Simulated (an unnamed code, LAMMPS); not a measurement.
# Rapidly quenched Cu37Al22Si42 (at. %) (79 atoms): a short ab initio trajectory, part 2 of 3

Aim: follow rapidly quenched Cu37Al22Si42 (at. %) (79 atoms) for a short time with forces from DFT, then look at structure and electrons in the last frame.

unnamed code; Kohn-Sham DFT, PBE, PAW (set soft_2), plane waves.

The cell: 29 Cu, 17 Al and 33 Si. The quench rate of 50 K/ps is orders of magnitude faster than experiment. The network of bonds at the start is that of the classical potential that made the cell. Sampling is at Γ alone, for a cell whose shortest periodic width is 11 Å.

So far. Step 3 (Single point at the start): The r.m.s. force component of 0.51 eV/Å sets the starting point.

## Step 4: Dynamics started at 400 K

Without a thermostat the total energy must stay constant, which tests forces and time step. The time step is 2.0 fs.

input.yaml

```yaml
crystal:
  lattice:
    - [10.86632, 0.0, 0.0]
    - [0.0, 10.86632, 0.0]
    - [0.0, 0.0, 10.86632]
  atoms:
    [... the 79 atom lines of step 3 ...]
kpoints:
  mp_grid: { grid: [1, 1, 1] }
hamiltonian:
  xc: pbe
scf:
  occupations: { method: gaussian, width: 0.05 }
output:
  forces: true
md:
  timestep: 2.0
  n_steps: 170
  ensemble: nve
  temperature: 400
  initial_velocities: maxwell_boltzmann
  seed: 435
```

Started as:

```sh
$ dft run input.yaml --threads 4 --pin off --max-ram 8192MiB --backend cpu --events-out ev --progress --plain --runs-dir out
```

Numbers of over 12 decimals in the logs are rounded to 6 here.

The program printed:

```text
Warning: md: disabling space-group detection — thermal motion breaks the input geometry's symmetry, so no spatial operation reduces the k-mesh or symmetrises the density; time reversal is kept, so that k and −k are solved as one point where they differ and the mesh holds both, and exact exchange and, on two spinor components, a DFT+U term hold to it where the run has them: [...]
[...]
Crystal: 79 atoms, lattice volume = 1283.061 Å³
Basis set: ecut = 420 eV, 25173 PW (Γ), exchange–correlation on 150×150×150 points (8 copies of the dense FFT grid, shifted against one another)
Bands: 446, of which v1, the nominal top of the filled ones, is band 367 counted from 1 (366 counted from 0)
Symmetry: 1 space group operations
k-points: 1
[...]
SCF iter   1: F=—  HF=-222223.025553 eV  |F-HF|=—  |Δ(HF+E_count)|=         —  Δρ=6.05e-3  dr2=1.13e0  ethr=1.77e-3  ⟨swp⟩=5.0  Hψ=1681  notcnv=0  defer=36
[...]
SCF iter  13: F=-222222.799235 eV  HF=-222222.799235 eV  |F-HF|=4.37e-9  |Δ(HF+E_count)|=   1.81e-8  Δρ=5.55e-7  dr2=1.15e-8  ethr=1.08e-11  ⟨swp⟩=1.0  Hψ=1196  notcnv=0
SCF 1 converged in 13 iterations: F = -222222.799235 eV  dr2 = 1.15e-8
[...]
md step     0: t =     0.00 fs  T =   400.0 K  F+E_penalty+E_count = -222222.79923476 eV  E_kin = 4.032912 eV  conserved = -222218.76632280 eV  (13 SCF iters)
[...]
md step     1: t =     2.00 fs  T =   399.0 K  F+E_penalty+E_count = -222222.78888980 eV  E_kin = 4.022676 eV  conserved = -222218.76621366 eV  (9 SCF iters)
[...]
md step     2: t =     4.00 fs  T =   400.9 K  F+E_penalty+E_count = -222222.80833961 eV  E_kin = 4.042137 eV  conserved = -222218.76620225 eV  (9 SCF iters)
md step     3: t =     6.00 fs  T =   405.8 K  F+E_penalty+E_count = -222222.85790797 eV  E_kin = 4.091605 eV  conserved = -222218.76630339 eV  (9 SCF iters)
md step     4: t =     8.00 fs  T =   413.6 K  F+E_penalty+E_count = -222222.93614784 eV  E_kin = 4.169640 eV  conserved = -222218.76650783 eV  (9 SCF iters)
md step     5: t =    10.00 fs  T =   423.8 K  F+E_penalty+E_count = -222223.03996786 eV  E_kin = 4.273178 eV  conserved = -222218.76678947 eV  (4 SCF iters)
md step     6: t =    12.00 fs  T =   436.2 K  F+E_penalty+E_count = -222223.16502521 eV  E_kin = 4.397909 eV  conserved = -222218.76711572 eV  (4 SCF iters)
md step     7: t =    14.00 fs  T =   450.2 K  F+E_penalty+E_count = -222223.30618558 eV  E_kin = 4.538722 eV  conserved = -222218.76746348 eV  (4 SCF iters)
md step     8: t =    16.00 fs  T =   465.2 K  F+E_penalty+E_count = -222223.45787809 eV  E_kin = 4.690060 eV  conserved = -222218.76781764 eV  (4 SCF iters)
md step     9: t =    18.00 fs  T =   480.7 K  F+E_penalty+E_count = -222223.61434393 eV  E_kin = 4.846180 eV  conserved = -222218.76816416 eV  (4 SCF iters)
md step    10: t =    20.00 fs  T =   496.1 K  F+E_penalty+E_count = -222223.76984421 eV  E_kin = 5.001348 eV  conserved = -222218.76849625 eV  (8 SCF iters)
md step    11: t =    22.00 fs  T =   510.8 K  F+E_penalty+E_count = -222223.91878725 eV  E_kin = 5.149975 eV  conserved = -222218.76881237 eV  (4 SCF iters)
md step    12: t =    24.00 fs  T =   524.4 K  F+E_penalty+E_count = -222224.05584810 eV  E_kin = 5.286750 eV  conserved = -222218.76909795 eV  (4 SCF iters)
md step    13: t =    26.00 fs  T =   536.3 K  F+E_penalty+E_count = -222224.17627709 eV  E_kin = 5.406958 eV  conserved = -222218.76931886 eV  (4 SCF iters)
md step    14: t =    28.00 fs  T =   546.2 K  F+E_penalty+E_count = -222224.27641525 eV  E_kin = 5.506976 eV  conserved = -222218.76943899 eV  (4 SCF iters)
md step    15: t =    30.00 fs  T =   553.9 K  F+E_penalty+E_count = -222224.35425690 eV  E_kin = 5.584827 eV  conserved = -222218.76942981 eV  (4 SCF iters)
md step    16: t =    32.00 fs  T =   559.5 K  F+E_penalty+E_count = -222224.40986472 eV  E_kin = 5.640584 eV  conserved = -222218.76928057 eV  (4 SCF iters)
md step    17: t =    34.00 fs  T =   563.0 K  F+E_penalty+E_count = -222224.44549989 eV  E_kin = 5.676496 eV  conserved = -222218.76900405 eV  (4 SCF iters)
md step    18: t =    36.00 fs  T =   565.0 K  F+E_penalty+E_count = -222224.46542220 eV  E_kin = 5.696789 eV  conserved = -222218.76863322 eV  (3 SCF iters)
md step    19: t =    38.00 fs  T =   566.1 K  F+E_penalty+E_count = -222224.47539608 eV  E_kin = 5.707186 eV  conserved = -222218.76821021 eV  (4 SCF iters)
md step    20: t =    40.00 fs  T =   566.8 K  F+E_penalty+E_count = -222224.48198859 eV  E_kin = 5.714204 eV  conserved = -222218.76778503 eV  (8 SCF iters)
md step    21: t =    42.00 fs  T =   567.8 K  F+E_penalty+E_count = -222224.49177557 eV  E_kin = 5.724365 eV  conserved = -222218.76741058 eV  (4 SCF iters)
md step    22: t =    44.00 fs  T =   569.7 K  F+E_penalty+E_count = -222224.51057683 eV  E_kin = 5.743447 eV  conserved = -222218.76712951 eV  (3 SCF iters)
md step    23: t =    46.00 fs  T =   572.9 K  F+E_penalty+E_count = -222224.54283684 eV  E_kin = 5.775874 eV  conserved = -222218.76696321 eV  (4 SCF iters)
[...]
md step   163: t =   326.00 fs  T =   793.1 K  F+E_penalty+E_count = -222226.76652389 eV  E_kin = 7.996696 eV  conserved = -222218.76982746 eV  (4 SCF iters)
md step   164: t =   328.00 fs  T =   789.4 K  F+E_penalty+E_count = -222226.72895816 eV  E_kin = 7.958906 eV  conserved = -222218.77005175 eV  (4 SCF iters)
md step   165: t =   330.00 fs  T =   784.4 K  F+E_penalty+E_count = -222226.67901254 eV  E_kin = 7.908773 eV  conserved = -222218.77023971 eV  (4 SCF iters)
md step   166: t =   332.00 fs  T =   777.9 K  F+E_penalty+E_count = -222226.61364409 eV  E_kin = 7.843288 eV  conserved = -222218.77035570 eV  (4 SCF iters)
md step   167: t =   334.00 fs  T =   769.7 K  F+E_penalty+E_count = -222226.53101863 eV  E_kin = 7.760657 eV  conserved = -222218.77036122 eV  (4 SCF iters)
md step   168: t =   336.00 fs  T =   759.8 K  F+E_penalty+E_count = -222226.43110968 eV  E_kin = 7.660885 eV  conserved = -222218.77022506 eV  (4 SCF iters)
md step   169: t =   338.00 fs  T =   748.5 K  F+E_penalty+E_count = -222226.31614646 eV  E_kin = 7.546206 eV  conserved = -222218.76993997 eV  (3 SCF iters)
[...]
md step   170: t =   340.00 fs  T =   736.1 K  F+E_penalty+E_count = -222226.19068080 eV  E_kin = 7.421146 eV  conserved = -222218.76953524 eV  (8 SCF iters)
SCF converged after 8 iterations
Free energy (F): -222226.190681 eV
[...]
Internal energy: -222226.174942 eV  (E = F + TS)
E sigma→0 (E₀):  -222226.182811 eV
Entropy (-TS):   -0.015739 eV (-0.199 meV/atom)
Fermi energy:    9.794337 eV
[...]
--- Forces (eV/Å), atoms counted from 1 ---
  atom   1  Cu     0.29678951    -0.95950264     0.35706022
  atom   2  Cu     0.34268427    -0.66908779    -1.07899582
  atom   3  Cu    -0.35772101     0.21989208    -0.44788791
  atom   4  Cu    -0.35982619     0.46651541     0.08380167
  atom   5  Cu    -0.30021292    -0.12387474     0.39249112
  atom   6  Cu    -0.06241959    -0.25230448    -0.04989238
  atom   7  Cu     0.53150224     0.04017923     0.47264195
  atom   8  Cu    -0.16042834     0.14757536     0.63048944
  atom   9  Cu     0.39110338     0.13668097     1.28038331
  atom  10  Cu     1.62128446     0.05374881    -0.89178326
  atom  11  Cu    -0.20377419     0.39383726    -0.12998880
  atom  12  Cu     0.20880553     0.00466751    -0.15917033
  atom  13  Cu    -0.13401944     0.36269442     1.12005681
  atom  14  Cu    -1.06456579    -0.96739554    -0.38600532
[...]
atom  78  Si    -0.28809938     0.41346868    -0.24053328
  atom  79  Si     0.75971302    -0.06148560     0.51340212
  max |Σ_I F_I| component: 4.81e-5 eV/Å
--- MD trajectory: 170 steps, t = 0.0 → 340.0 fs ---
  final state: T = 736.1 K   F+E_penalty+E_count = -222226.19068080 eV   E_kin = 7.421146 eV
  conserved energy: peak-to-peak 4.658e-3 eV (5.897e-5 eV/atom) over 340.0 fs
```

Elapsed: 26 min, on 4 threads of Arm Neoverse V2, shared host; peak memory 2 GiB; 1.7 h of CPU time.

The program notes that it switched symmetry off.

Rows from the run:

| time (fs) | T (K) | potential (meV/atom) | conserved (meV/atom) |
| --- | --- | --- | --- |
| 0.0 | 400 | 0.0 | 0.00 |
| 22.0 | 511 | -14.2 | -0.03 |
| 46.0 | 573 | -22.1 | -0.01 |
| 68.0 | 663 | -33.6 | -0.04 |
| 90.0 | 605 | -26.2 | 0.00 |
| 114.0 | 741 | -43.5 | -0.05 |
| 136.0 | 782 | -48.8 | -0.04 |
| 158.0 | 767 | -46.9 | -0.02 |
| 182.0 | 763 | -46.3 | -0.04 |
| 204.0 | 744 | -43.9 | -0.03 |
| 226.0 | 816 | -53.2 | -0.04 |
| 250.0 | 786 | -49.3 | -0.02 |
| 272.0 | 784 | -49.1 | -0.03 |
| 294.0 | 856 | -58.2 | -0.05 |
| 318.0 | 803 | -51.5 | -0.03 |
| 340.0 | 736 | -42.9 | -0.04 |

Mean square displacement from the first frame to the last: Cu 1.2 Å², Al 1.1 Å², Si 0.95 Å².

The mean square displacement by time lag:

| time lag (fs) | Al (Å²) | Cu (Å²) | Si (Å²) |
| --- | --- | --- | --- |
| 2.0 | 2.6e-4 | 1.2e-4 | 2.5e-4 |
| 8.0 | 0.00408 | 0.00187 | 0.00394 |
| 16.0 | 0.0160 | 0.00745 | 0.0153 |
| 22.0 | 0.0297 | 0.0140 | 0.0281 |
| 30.0 | 0.0531 | 0.0257 | 0.0495 |
| 36.0 | 0.0736 | 0.0365 | 0.0677 |
| 44.0 | 0.104 | 0.0534 | 0.0934 |
| 50.0 | 0.127 | 0.0676 | 0.113 |
| 58.0 | 0.159 | 0.0885 | 0.138 |
| 64.0 | 0.183 | 0.105 | 0.156 |
| 72.0 | 0.214 | 0.129 | 0.179 |
| 78.0 | 0.237 | 0.148 | 0.195 |
| 86.0 | 0.266 | 0.174 | 0.214 |
| 92.0 | 0.288 | 0.194 | 0.228 |
| 100.0 | 0.316 | 0.221 | 0.246 |
| 106.0 | 0.338 | 0.242 | 0.259 |
| 114.0 | 0.366 | 0.271 | 0.277 |
| 120.0 | 0.387 | 0.292 | 0.291 |
| 128.0 | 0.416 | 0.321 | 0.310 |
| 134.0 | 0.438 | 0.344 | 0.325 |
| 142.0 | 0.469 | 0.374 | 0.345 |
| 148.0 | 0.492 | 0.396 | 0.361 |
| 156.0 | 0.524 | 0.427 | 0.382 |
| 162.0 | 0.549 | 0.451 | 0.398 |
| 170.0 | 0.584 | 0.482 | 0.420 |

Over the second half of 340 fs the temperature averages 792 K with swings of 34 K r.m.s. The conserved energy stays within 0.059 meV/atom, peak to peak. From first frame to last Cu has the largest mean square displacement, 1.2 Å² at the end; the farthest move is 2.44 Å. The mean temperature of 792 K lies well off the 400 K of the input: without a thermostat, the energy that the start releases heats the cell. The run spans 0.34 ps, too short for its means to be equilibrium values.

## Step 5: Structure statistics late in the run

The g(r) is a mean over the second half.

Density 4.18 g/cm³, 16.24 Å³ an atom.

Mean of 14 frames. g(r), total and by pair (bins of 0.2 Å):

| r (Å) | total | Si-Si | Si-Cu | Si-Al | Cu-Cu | Cu-Al | Al-Al |
| --- | --- | --- | --- | --- | --- | --- | --- |
| 2.10 | 0.04 | 0.01 | 0.13 | 0.00 | 0.00 | 0.00 | 0.00 |
| 2.30 | 1.18 | 1.08 | 2.46 | 0.17 | 0.64 | 0.73 | 0.00 |
| 2.50 | 2.49 | 2.46 | 3.73 | 1.34 | 1.56 | 2.66 | 0.86 |
| 2.70 | 2.08 | 2.02 | 2.06 | 1.64 | 1.82 | 2.35 | 4.06 |
| 2.90 | 1.31 | 1.00 | 1.00 | 1.22 | 1.45 | 1.59 | 3.62 |
| 3.10 | 0.80 | 0.61 | 0.69 | 0.68 | 0.65 | 0.86 | 2.83 |
| 3.30 | 0.69 | 0.73 | 0.56 | 0.68 | 0.50 | 0.78 | 1.65 |
| 3.50 | 0.69 | 1.08 | 0.65 | 0.55 | 0.38 | 0.64 | 1.21 |
| 3.70 | 0.82 | 1.10 | 1.00 | 0.74 | 0.59 | 0.45 | 0.88 |
| 3.90 | 0.90 | 1.25 | 0.93 | 0.62 | 0.96 | 0.70 | 0.88 |
| 4.10 | 0.97 | 0.96 | 1.17 | 0.78 | 1.15 | 0.67 | 0.84 |
| 4.30 | 1.13 | 1.02 | 1.26 | 0.96 | 1.44 | 0.88 | 1.15 |
| 4.50 | 1.06 | 0.96 | 1.04 | 0.98 | 1.45 | 0.99 | 1.01 |
| 4.70 | 1.04 | 1.02 | 1.04 | 1.05 | 1.03 | 1.06 | 1.11 |
| 4.90 | 1.04 | 0.91 | 1.04 | 1.15 | 1.20 | 0.96 | 0.99 |
| 5.10 | 1.00 | 0.85 | 0.90 | 1.16 | 1.04 | 1.14 | 1.11 |
| 5.30 | 0.95 | 1.01 | 0.78 | 1.08 | 0.90 | 1.08 | 1.11 |

[end of part 2 of 3]

[Logs are printed without paths, hosts, clocks, repeated set-up lines and the standing remarks that a program may print on its own settings, such as how far it seeks lower states.]

[Hosts, paths, dates, database ids (printed as entryN), source tags and the programs' standing remarks are cut or masked in the printed files.]
